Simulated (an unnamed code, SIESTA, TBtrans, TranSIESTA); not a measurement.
# Ag(111) with the stacking steps - - - -: electron transport, part 2 of 4

A study of how the conductance of Ag(111) with the stacking steps - - - - changes with the level of theory. The current runs along the third cell vector; the first and last atoms are layers of the leads.

SIESTA 5.4.2, TranSIESTA 5.4.2, TBtrans 5.4.2 and the unnamed code; PBE, numerical atomic orbitals (DZP), PseudoDojo norm-conserving files converted to PSML; other levels are named step by step (the session's first sound run).

So far. Step 2 (One principal layer of the lead): SIESTA lists orbital radii in bohr. The longest on the lead's atoms, 6.90 bohr, is 3.65 Å, so two such orbitals overlap up to 7.30 Å; the nearest atoms of layers two apart are 9.73 Å apart. The projectors of the pseudopotentials let the Hamiltonian reach a little farther than the overlap. Step 3 (Self-consistent junction, 0 V, case PBE, DZP): The open region is not held to a fixed charge; it ends 0.0033 electron under neutrality, which is small.

### Step 4. Transmission at zero bias, case PBE, DZP

This step: PBE, numerical atomic orbitals (DZP), PseudoDojo norm-conserving files converted to PSML; open system by non-equilibrium Green functions (TBtrans 5.4.2).

T(E) comes from the Green function of the saved Hamiltonian with both leads attached, energy by energy.

The input, TBT.fdf:

```
TS.Voltage 0 eV
%block TBT.k
  18 0 0 0.0
  0 18 0 0.0
  0 0 1 0.0
%endblock TBT.k
%block TBT.Contour.line
  from -1.02 eV to 1.02 eV
  delta 0.04 eV
  method mid-rule
%endblock TBT.Contour.line
TBT.T.Bulk true
TBT.DOS.Gf true
TBT.T.Eig 0
TBT.Elecs.Eta 0.0001 eV
%include DEV.fdf
```

Command:

```console
$ OMP_NUM_THREADS=1 mpirun -n 4 tbtrans TBT.fdf > dzp.tbt0.out
```

Numbers of over 12 decimals in the logs are rounded to 6 here.

The log of the run:

```text
[set-up: chosen lines alone; mixer, timer, moment and ruler lines and repeats of a warning are left out throughout]
                           *  WELCOME TO TBtrans  *
reinit: Reading from file TBT.fdf
reinit: System Label: DEV
tbt: Number of transport k-points = 164
tbt: Electronic temperature (reference)             =  300.0000 K
tbt: No applied bias
tbt:           >> Electrodes <<
tbt: >> Left
tbt:   Chemical shift                               =    0.000000 eV
tbt:   Electronic temperature                       =  300.000000 K
tbt:   Electrode self-energy imaginary Eta          =  0.1000E-03 eV
tbt: >> Right
tbt:   Chemical shift                               =    0.000000 eV
tbt:   Electronic temperature                       =  300.000000 K
tbt:   Electrode self-energy imaginary Eta          =  0.1000E-03 eV
ts:              >> TBtrans contour <<
 Left principal cell is perfect!
 Right principal cell is perfect!
Region (11): [A]-device
  [ 4 -- 14 ]
  [ 1 -- 3 ]
  [ 4 -- 6 ]
  [ 15 -- 17 ]
  [ 12 -- 14 ]
Region (6): [TRI] device region
tbt: Estimated file size of DEV.TBT.nc: 10.411 MB
[...]
Currents (ensure entire Fermi function window):
Left -> Right, V [V] / I [A]:  0.00000     V /  0.00000     A
Left -> Right, V [V] / P [W]:  0.00000     V /  0.00000     W
```

Hardware: 4 MPI ranks of Intel Xeon Platinum 8259CL at 2.50GHz (Skylake/Cascade Lake), shared host.

Numbers from this step:

| Quantity | Value |
| --- | --- |
| transmission at the Fermi level | 0.7980 |
| open channels of the lead | 0.8053 |
| conductance | 0.8034 G₀ |
| conductance per area | 8.35e14 S/m² |

One spin. Transmission against energy, zero at the Fermi level:

| energy (eV) | transmission |
| --- | --- |
| -1.000 | 0.647 |
| -0.960 | 0.650 |
| -0.880 | 0.662 |
| -0.840 | 0.667 |
| -0.800 | 0.669 |
| -0.720 | 0.667 |
| -0.680 | 0.666 |
| -0.640 | 0.666 |
| -0.560 | 0.666 |
| -0.520 | 0.698 |
| -0.440 | 0.741 |
| -0.400 | 0.751 |
| -0.360 | 0.773 |
| -0.280 | 0.783 |
| -0.240 | 0.787 |
| -0.200 | 0.801 |
| -0.120 | 0.817 |
| -0.080 | 0.818 |
| -0.040 | 0.817 |
| 0.000 | 0.798 |
| 0.040 | 0.796 |
| 0.080 | 0.795 |
| 0.120 | 0.794 |
| 0.200 | 0.795 |
| 0.240 | 0.796 |
| 0.280 | 0.797 |
| 0.360 | 0.800 |
| 0.400 | 0.798 |
| 0.440 | 0.785 |
| 0.520 | 0.800 |
| 0.560 | 0.804 |
| 0.640 | 0.836 |
| 0.680 | 0.851 |
| 0.720 | 0.875 |
| 0.800 | 0.876 |
| 0.840 | 0.876 |
| 0.880 | 0.877 |
| 0.960 | 0.877 |
| 1.000 | 0.878 |

At the mean Fermi level; k in fractions of b1, b2. Transmission by k, the first 40 of 164 rows:

| k1 | k2 | weight | t |
| --- | --- | --- | --- |
| -0.4444 | -2.09e-17 | 0.006173 | 0.9937 |
| -0.3889 | 2.33e-17 | 0.006173 | 0.9999 |
| -0.3333 | -3.27e-18 | 0.006173 | 0.9999 |
| -0.2778 | 1.98e-18 | 0.006173 | 0.9998 |
| -0.2222 | -1.04e-17 | 0.006173 | 0.9998 |
| -0.1667 | -1.64e-18 | 0.006173 | 0.9999 |
| -0.1111 | -5.22e-18 | 0.006173 | 0.9999 |
| -0.05556 | -2.61e-18 | 0.006173 | 2.23e-6 |
| 0 | 0 | 0.003086 | 5.93e-10 |
| 0.5 | 2.97e-17 | 0.003086 | 0.9943 |
| -0.4444 | 0.05556 | 0.006173 | 0.8228 |
| -0.3889 | 0.05556 | 0.006173 | 0.9993 |
| -0.3333 | 0.05556 | 0.006173 | 0.9999 |
| -0.2778 | 0.05556 | 0.006173 | 0.9999 |
| -0.2222 | 0.05556 | 0.006173 | 0.9997 |
| -0.1667 | 0.05556 | 0.006173 | 0.9998 |
| -0.1111 | 0.05556 | 0.006173 | 0.9999 |
| -0.05556 | 0.05556 | 0.006173 | 0.9998 |
| 0 | 0.05556 | 0.006173 | 2.23e-6 |
| 0.05556 | 0.05556 | 0.006173 | 2.23e-6 |
| 0.1111 | 0.05556 | 0.006173 | 0.9998 |
| 0.1667 | 0.05556 | 0.006173 | 0.9999 |
| 0.2222 | 0.05556 | 0.006173 | 0.9999 |
| 0.2778 | 0.05556 | 0.006173 | 0.9997 |
| 0.3333 | 0.05556 | 0.006173 | 0.9999 |
| 0.3889 | 0.05556 | 0.006173 | 0.9999 |
| 0.4444 | 0.05556 | 0.006173 | 0.9993 |
| 0.5 | 0.05556 | 0.006173 | 0.8228 |
| -0.4444 | 0.1111 | 0.006173 | 3.31e-15 |
| -0.3889 | 0.1111 | 0.006173 | 0.9856 |
| -0.3333 | 0.1111 | 0.006173 | 0.9997 |
| -0.2778 | 0.1111 | 0.006173 | 0.9999 |
| -0.2222 | 0.1111 | 0.006173 | 0.9997 |
| -0.1667 | 0.1111 | 0.006173 | 0.9996 |
| -0.1111 | 0.1111 | 0.006173 | 0.9999 |
| -0.05556 | 0.1111 | 0.006173 | 0.9999 |
| 0 | 0.1111 | 0.006173 | 0.9999 |
| 0.05556 | 0.1111 | 0.006173 | 0.9998 |
| 0.1111 | 0.1111 | 0.006173 | 0.9999 |
| 0.1667 | 0.1111 | 0.006173 | 0.9999 |

Mulliken DOS an atom, one spin over height of the atomic layer and energy from the Fermi level.

Ten even steps from '0' (0.081 states/eV) to '9' (0.197 states/eV), each cell a mean:
```
44444444444
45554545554
56666666665
89999999998
45566655554
23333333332
22222222232
12222222222
22222222222
23222223222
23333333332
34445444443
45666665553
56666666675
56766676665
56766676776
56767676665
00000000000
00001000000
01111111110
12212222111
12111112222
```
Columns: height of the atomic layer (Å) from 8.39 to 32.3; rows upwards: energy from the Fermi level (eV) from -1 to 1.

One spin. The open channels of the lead by energy, zero at the Fermi level:

energy (eV), open channels of the lead and a bar from the least value:
```
   -1.000      0.670 
   -0.960      0.670 
   -0.880      0.670 
   -0.840      0.670 
   -0.800      0.670 
   -0.720      0.670 
   -0.680      0.670 
   -0.640      0.670 
   -0.560      0.670 
   -0.520      0.707 #####
   -0.440      0.744 ###########
   -0.400      0.781 ################
   -0.360      0.781 ################
   -0.280      0.818 #####################
   -0.240      0.824 ######################
   -0.200      0.824 ######################
   -0.120      0.824 ######################
   -0.080      0.824 ######################
   -0.040      0.824 ######################
    0.000      0.805 ###################
    0.040      0.805 ###################
    0.080      0.805 ###################
    0.120      0.805 ###################
    0.200      0.805 ###################
    0.240      0.805 ###################
    0.280      0.805 ###################
    0.360      0.805 ###################
    0.400      0.805 ###################
    0.440      0.805 ###################
    0.520      0.805 ###################
    0.560      0.805 ###################
    0.640      0.842 #########################
    0.680      0.879 ##############################
    0.720      0.879 ##############################
    0.800      0.879 ##############################
    0.840      0.879 ##############################
    0.880      0.879 ##############################
    0.960      0.879 ##############################
    1.000      0.879 ##############################
```

One spin; device region. Density of states, device against energy, zero at the Fermi level; read off at these points:

energy (eV), density of states, device (states/eV) and a bar from the least value:
```
   -1.000       1.13 ####
   -0.920       1.16 #####
   -0.800       1.06 ###
   -0.720       1.00 #
   -0.600       0.95 
   -0.520       1.74 ##################
   -0.480       2.07 ##########################
   -0.440       1.61 ###############
   -0.400       1.88 ######################
   -0.320       1.70 #################
   -0.240       1.72 ##################
   -0.160       1.62 ################
   -0.040       1.48 ############
    0.000       1.35 #########
    0.040       1.31 ########
    0.160       1.23 #######
    0.240       1.20 ######
    0.320       1.19 ######
    0.440       1.24 #######
    0.520       1.28 ########
    0.600       1.55 ##############
    0.680       2.24 ##############################
    0.720       2.01 #########################
    0.800       1.65 ################
    0.920       1.48 ############
    1.000       1.44 ###########
```

The conductance is 0.803 G0. By hand: With G0 = 2e²/h = 77.48 µS, G = 0.803 × 77.48 µS = 62.2 µS, a resistance of 16.1 kΩ a cell. Per area that is a resistance of 0.00120 Ω µm².

### Step 5. The same cell by plane waves

This step: PBE, plane waves with PAW; transmission by layers (unnamed code).

Plane waves have no basis tied to the atoms, so this run checks the orbital bases from outside. It uses PAW potentials and a periodic cell whose end atoms stand for the leads. Level: PBE, plane waves with PAW; transmission by layers.

The input, input.yaml:

```yaml
crystal:
  lattice:
    - [2.9344931419, 0.0, 0.0]
    - [1.467246571, 2.5413456081, 0.0]
    - [0.0, 0.0, 40.7320614913]
  atoms:
    - { symbol: Ag, position: [0.0, 0.0, 0.0294117647] }
    - { symbol: Ag, position: [0.333333333, 0.333333333, 0.0882352941] }
    - { symbol: Ag, position: [0.666666667, 0.666666667, 0.1470588235] }
    - { symbol: Ag, position: [0.0, 0.0, 0.2058823529] }
    - { symbol: Ag, position: [0.333333333, 0.333333333, 0.2647058824] }
    - { symbol: Ag, position: [0.666666667, 0.666666667, 0.3235294118] }
    - { symbol: Ag, position: [0.333333333, 0.333333333, 0.3823529412] }
    - { symbol: Ag, position: [0.0, 0.0, 0.4411764706] }
    - { symbol: Ag, position: [0.666666667, 0.666666667, 0.5] }
    - { symbol: Ag, position: [0.333333333, 0.333333333, 0.5588235294] }
    - { symbol: Ag, position: [0.666666667, 0.666666667, 0.6176470588] }
    - { symbol: Ag, position: [0.0, 0.0, 0.6764705882] }
    - { symbol: Ag, position: [0.333333333, 0.333333333, 0.7352941176] }
    - { symbol: Ag, position: [0.666666667, 0.666666667, 0.7941176471] }
    - { symbol: Ag, position: [0.0, 0.0, 0.8529411765] }
    - { symbol: Ag, position: [0.333333333, 0.333333333, 0.9117647059] }
    - { symbol: Ag, position: [0.666666667, 0.666666667, 0.9705882353] }
kpoints:
  mp_grid: { grid: [10, 10, 1] }
hamiltonian:
  xc: pbe
scf:
  occupations: { method: fermi_dirac, width: 0.05 }
output:
  transmission: { leads: [[0, 3]], e_range: [-1.0, 1.0], de: 0.04, kmesh: [18, 18] }
  write_potential: true
  write_density: true
  volumetric_format: npy
```

Command:

```console
$ dft run input.yaml --threads 4 --pin off --max-ram 14336MiB --backend cpu --events-out ev --progress --plain --runs-dir out
```

The log of the run:

```text
Engine: dft, x86_64-unknown-linux-gnu
Pseudopotentials: kind: paw
Pseudopotential: Ag, paw, valence charge 19, recommended cutoff 420 eV (normal), Ag.paw
Functional definition: PBE
  parameter kappa = 0.804
  parameter beta = 0.066725
  exchange = pbe_x(kappa = kappa, mu = beta*pi^2/3)
  correlation = pbe_c(beta = beta)
Crystal: 17 atoms, lattice volume = 303.762 Å³
Basis set: ecut = 420 eV, 5873 PW (Γ)
Bands: 194, of which v1, the nominal top of the filled ones, is band 162 counted from 1 (161 counted from 0)
Symmetry: 12 space group operations
Space group: P-3m1 (ITA 164), of the structure as read, at distance tolerance 6.7e-5 Å
k-points: 14 of 100
Non-local potential: Ag, projectors of the file, l = 0: 3, l = 1: 2, l = 2: 2, l = 3: 1
PAW form: soft (Blöchl's): semilocal exchange-correlation on the pseudo side does not see the compensation charge
PAW one-centre angular grid: Ag, 590 points (default); XC on 64 Gauss nodes
Initial density: superposition of atomic densities (neutral atoms: chi_scale 0, normalization atom), corrected by the library's trained network
Initial wavefunctions: pseudopotential atomic-orbital guess
Functional: x = pbe(κ = 0.804, μ = 0.219515), c = pbe(β = 0.066725)
SCF iter   1: F=—  HF=-129039.256970 eV  |F-HF|=—  |Δ(HF+E_count)|=         —  Δρ=1.00e-3  dr2=1.99e-2  ethr=1.77e-3  ⟨swp⟩=4.3  Hψ=8065  notcnv=0  defer=180
preconditioner: auto → Kerker (q_TF=auto, 2.756 Å⁻¹)  [metal: Δε(μ)=0.040 eV  Ē_g=10.761 eV  σ=0.050 eV  W_gap=0.19  n_scr=124 (ndim 8)  ℏωp=29.1 eV  f_vac=0.000  D(μ)=6.57/eV (n_scr^D=24)]
SCF iter   2: F=—  HF=-129039.264174 eV  |F-HF|=—  |Δ(HF+E_count)|=   7.20e-3  Δρ=5.74e-4  dr2=9.48e-3  ethr=6.17e-6  ⟨swp⟩=2.2  Hψ=4417  notcnv=0  defer=249
SCF iter   3: F=—  HF=-129039.264631 eV  |F-HF|=—  |Δ(HF+E_count)|=   4.58e-4  Δρ=1.77e-4  dr2=1.88e-3  ethr=2.93e-6  ⟨swp⟩=1.1  Hψ=2405  notcnv=0  defer=249
SCF iter   4: F=—  HF=-129039.264565 eV  |F-HF|=—  |Δ(HF+E_count)|=   6.67e-5  Δρ=1.17e-4  dr2=2.44e-4  ethr=5.81e-7  ⟨swp⟩=1.0  Hψ=2404  notcnv=0  defer=249
SCF iter   5: F=—  HF=-129039.264598 eV  |F-HF|=—  |Δ(HF+E_count)|=   3.31e-5  Δρ=3.85e-5  dr2=2.09e-5  ethr=7.57e-8  ⟨swp⟩=1.1  Hψ=2406  notcnv=0  defer=249
SCF iter   6: F=—  HF=-129039.265052 eV  |F-HF|=—  |Δ(HF+E_count)|=   4.55e-4  Δρ=8.57e-6  dr2=2.61e-6  ethr=6.46e-9  ⟨swp⟩=1.8  Hψ=3245  notcnv=0  defer=249
SCF iter   7: F=—  HF=-129039.265052 eV  |F-HF|=—  |Δ(HF+E_count)|=   4.60e-8  Δρ=4.44e-6  dr2=3.49e-7  ethr=8.07e-10  ⟨swp⟩=1.2  Hψ=2491  notcnv=0  defer=249
SCF iter   8: F=-129039.265052 eV  HF=-129039.265052 eV  |F-HF|=6.02e-8  |Δ(HF+E_count)|=   7.58e-9  Δρ=1.47e-6  dr2=6.41e-8  ethr=3.10e-11  ⟨swp⟩=8.7  Hψ=9708  notcnv=0
SCF 1 converged in 8 iterations: F = -129039.265052 eV  dr2 = 6.41e-8
  greatest PAW one-centre occupation: 1.000 electrons in one spin orbital (limit 2), on the Ag atom at site 7 (counted from 0), in its partial waves of l = 0
transmission: 194 of 1887 steps passed
transmission: 382 of 1887 steps passed
[...]
transmission: 1887 of 1887 steps passed
SCF converged after 8 iterations
Free energy (F): -129039.265052 eV
Harris-Foulkes:  -129039.265052 eV  (|F-HF|=6.02e-8)
Internal energy: -129039.209957 eV  (E = F + TS)
E sigma→0 (E₀):  -129039.237504 eV
Entropy (-TS):   -0.055095 eV (-3.241 meV/atom)
Fermi energy:    16.309371 eV
--- Per-component energies (eV) ---
  E_band       = -4270.080674
  E_kinetic    = 8959.012520
  E_local      = -38534.821840  (includes V_loc(G=0)·N_el)
  E_nonlocal   = 1361.093045
  E_hartree    = 17465.474174
  E_xc         = -3140.171899
  E_vxc        = -3989.672408  (∫ρ·V_xc dr)
  E_paw        = -66334.712327  (= ΣΔE_a)
  E_vpaw       = -6996.632941  (= ΣTr[D̂ρ^β])
  E_aug_tail   = 0.005567  (compensation charges beyond the density's cutoff)
  E_ewald      = -48815.089196
  E_smearing   = -0.055095  (= −TS)
  E_closure    = 0.000000  (closes the sum)
  Σ components = -129039.265052   (vs F -129039.265052, Δ=0.00e0)
--- Band table (eV; the first three rows and the last of 14) ---
  k-point 0: bands = [... 158 lower, 13.2940, 13.2940, 13.3666, 13.3666, 13.3852, 13.3852, 13.5318, 13.5326, ... 28 higher]
  k-point 1: bands = [... 158 lower, 13.2423, 13.3466, 13.3602, 13.4028, 13.4531, 13.5879, 14.2944, 14.3648, ... 28 higher]
  k-point 2: bands = [... 158 lower, 13.3816, 13.4054, 13.4304, 13.6863, 14.2172, 14.4586, 15.2994, 15.4524, ... 28 higher]
  k-point 13: bands = [... 158 lower, 18.5943, 18.5970, 19.2251, 19.2494, 19.9465, 19.9832, 20.1693, 20.2378, ... 28 higher]
--- Transmission ---
  basis      : 61 plane waves across, 51 finite elements along
  points     : 37, standing for a mesh of 18 x 18
  energies   : 51 from -1.000000 to 1.000000 eV about the Fermi level, 0.040000 eV apart; the leads are filled to 0.000000 eV, and channels, transmission and decay are at 0.000000 eV
  crystal 0  : Ag3, at the sites [0, 3], period 7.1880 Å, over 33.54 Å; its Hamiltonian steps by up to 1.8 meV
    offset         : up to 0.0000 Å between an atom of the period and one for which it stands
    channels       : 8.055556e-1 a spin
    conductance    : none, the energies end too early or step too widely for 300 K: set another output.transmission.e_range or a lower de, or, where they end at an eighth of basis.ecutwfc, a higher one
    slowest decay  : 0.0225 /Å at (0.0556, 0.0000)
  junction   : crystal 0 to crystal 0, -1.70 to 31.85 Å
    transmission   : 7.965747e-1 a spin
    conductance    : none, the energies end too early or step too widely for 300 K: set another output.transmission.e_range or a lower de, or, where they end at an eighth of basis.ecutwfc, a higher one
```

Wall time 57 s (4 threads); peak memory 1.6 GiB; 3.4 min of CPU time.

In the SCF lines HF is the Harris–Foulkes energy and dr2 the Hartree energy of the density residual, in eV; the loop may stop once dr2 is under the threshold and the program's other checks hold. Hψ counts applications of the Hamiltonian.

Numbers from this step:

```
free energy                     : -129039.2651 eV
transmission at the Fermi level : 0.7966
```

One spin. The transmission by energy, zero at the Fermi level:

| energy (eV) | transmission |
| --- | --- |
| -1.000 | 0.647 |
| -0.920 | 0.657 |
| -0.800 | 0.669 |
| -0.720 | 0.666 |
| -0.600 | 0.665 |
| -0.520 | 0.702 |
| -0.440 | 0.741 |
| -0.320 | 0.781 |
| -0.240 | 0.795 |
| -0.160 | 0.816 |
| -0.080 | 0.818 |
| -0.040 | 0.817 |
| 0.000 | 0.797 |
| 0.040 | 0.795 |
| 0.160 | 0.794 |
| 0.240 | 0.797 |
| 0.320 | 0.800 |
| 0.440 | 0.789 |
| 0.520 | 0.803 |
| 0.600 | 0.858 |
| 0.720 | 0.877 |
| 0.800 | 0.877 |
| 0.920 | 0.877 |
| 1.000 | 0.878 |

One spin. The open channels of the lead by energy, zero at the Fermi level:

| energy (eV) | open channels of the lead |
| --- | --- |
| -1.000 | 0.670 |
| -0.920 | 0.670 |
| -0.880 | 0.670 |
| -0.800 | 0.670 |
| -0.720 | 0.670 |
| -0.640 | 0.670 |
| -0.600 | 0.670 |
| -0.520 | 0.707 |
| -0.440 | 0.744 |
| -0.360 | 0.781 |
| -0.320 | 0.818 |
| -0.240 | 0.824 |
| -0.160 | 0.824 |
| -0.120 | 0.824 |
| -0.040 | 0.824 |
| 0.000 | 0.806 |
| 0.040 | 0.806 |
| 0.120 | 0.806 |
| 0.160 | 0.806 |
| 0.240 | 0.806 |
| 0.320 | 0.806 |
| 0.360 | 0.806 |
| 0.440 | 0.806 |
| 0.520 | 0.806 |
| 0.600 | 0.861 |
| 0.640 | 0.843 |
| 0.720 | 0.880 |
| 0.800 | 0.880 |
| 0.880 | 0.880 |
| 0.920 | 0.880 |
| 1.000 | 0.880 |

The transmission at the Fermi level is 0.797.

At the Fermi level the transmission is 0.797.

(Continued in part 3 of 4.)

[Logs are printed without paths, hosts, clocks, repeated set-up lines and the standing remarks that a program may print on its own settings, such as how far it seeks lower states.]

[Hosts, paths, dates, database ids (printed as entryN), source tags and the programs' standing remarks are cut or masked in the printed files.]

[The hand estimate by Mott's formula is printed only where it lies within 25 % of the full integral.]
